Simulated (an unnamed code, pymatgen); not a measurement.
# Powder pattern of NaRh

Space group P-6m2 (no. 187), a = 2.7690 Å, c = 5.0111 Å.

| site | atom | x | y | z |
| --- | --- | --- | --- | --- |
| 1e | Rh | 2/3 | 1/3 | 0 |
| 1b | Na | 0 | 0 | 1/2 |

A made-up structure: cell and coordinates come from a PBE relaxation of a made-up starting structure.

Give the powder pattern for Mo Kα (mean) X-rays, λ = 0.71073 Å, 2θ from 2° to 45° (lines of intensity 0.1 or more; no thermal factor).

```tsv
2θ (°)	d (Å)	I	hkl
8.133	5.0111	62.9	001
16.308	2.5056	29.4	002
17.044	2.3980	42.4	100
18.911	2.1631	100.0	101
23.674	1.7324	34.2	102
24.567	1.6704	3.7	003
29.745	1.3845	15.2	110
30.053	1.3706	25.1	103
30.887	1.3345	11.3	111
32.958	1.2528	3.6	004
34.105	1.2118	19.1	112
34.481	1.1990	5.3	200
35.486	1.1661	14.3	201
37.330	1.1104	8.2	104
38.364	1.0816	7.5	202
38.948	1.0660	5.5	113
41.535	1.0022	0.8	005
42.794	0.9741	7.3	203
44.983	0.9289	7.0	114
```

The strongest lines are 101 at 18.91°, 001 at 8.13° and 100 at 17.04°. These are simulated lines (pymatgen; kinematic powder X-ray diffraction, neutral independent atoms without anomalous dispersion, Lorentz-polarisation factor of an unpolarised beam without monochromator).

Intensity goes as |F|² × multiplicity × Lorentz-polarisation factor, with F = Σ f exp(−B s²) × Σ exp 2πi(hx + ky + lz) over the elements, s = sin θ/λ (f in electrons):

| hkl | s (Å⁻¹) | Rh: f·T × phase sum | Na: f·T × phase sum | abs F | m | LP | I |
| --- | --- | --- | --- | --- | --- | --- | --- |
| 101 | 0.231 | 34.20 × (-0.50-0.87i) | 7.87 × (-1.00) | 38.7 | 12 | 71.2 | 100.0 |
| 004 | 0.399 | 26.72 × (1.00) | 5.53 × (1.00) | 32.2 | 2 | 22.1 | 3.6 |
| 103 | 0.365 | 28.12 × (-0.50-0.87i) | 6.00 × (-1.00) | 31.6 | 12 | 26.9 | 25.1 |

For 101, |F| is 92 % of what all atoms in phase would give; for 103 it is 92 %.

What the underlying runs cost (NaRh), all on 4 threads of Arm Neoverse V2, shared host:

| program | run | level | atoms | k-mesh | cutoff | wall time |
| --- | --- | --- | --- | --- | --- | --- |
| pymatgen | X-ray powder pattern | – | – | – | – | 1.3 s |
| unnamed code | cell relaxation | PBE | 2 | 10×10×6 | 420 eV | 4.7 s |

[Logs are printed without paths, hosts, clocks, repeated set-up lines and the standing remarks that a program may print on its own settings, such as how far it seeks lower states.]

[A formula made up here can match a known compound.]
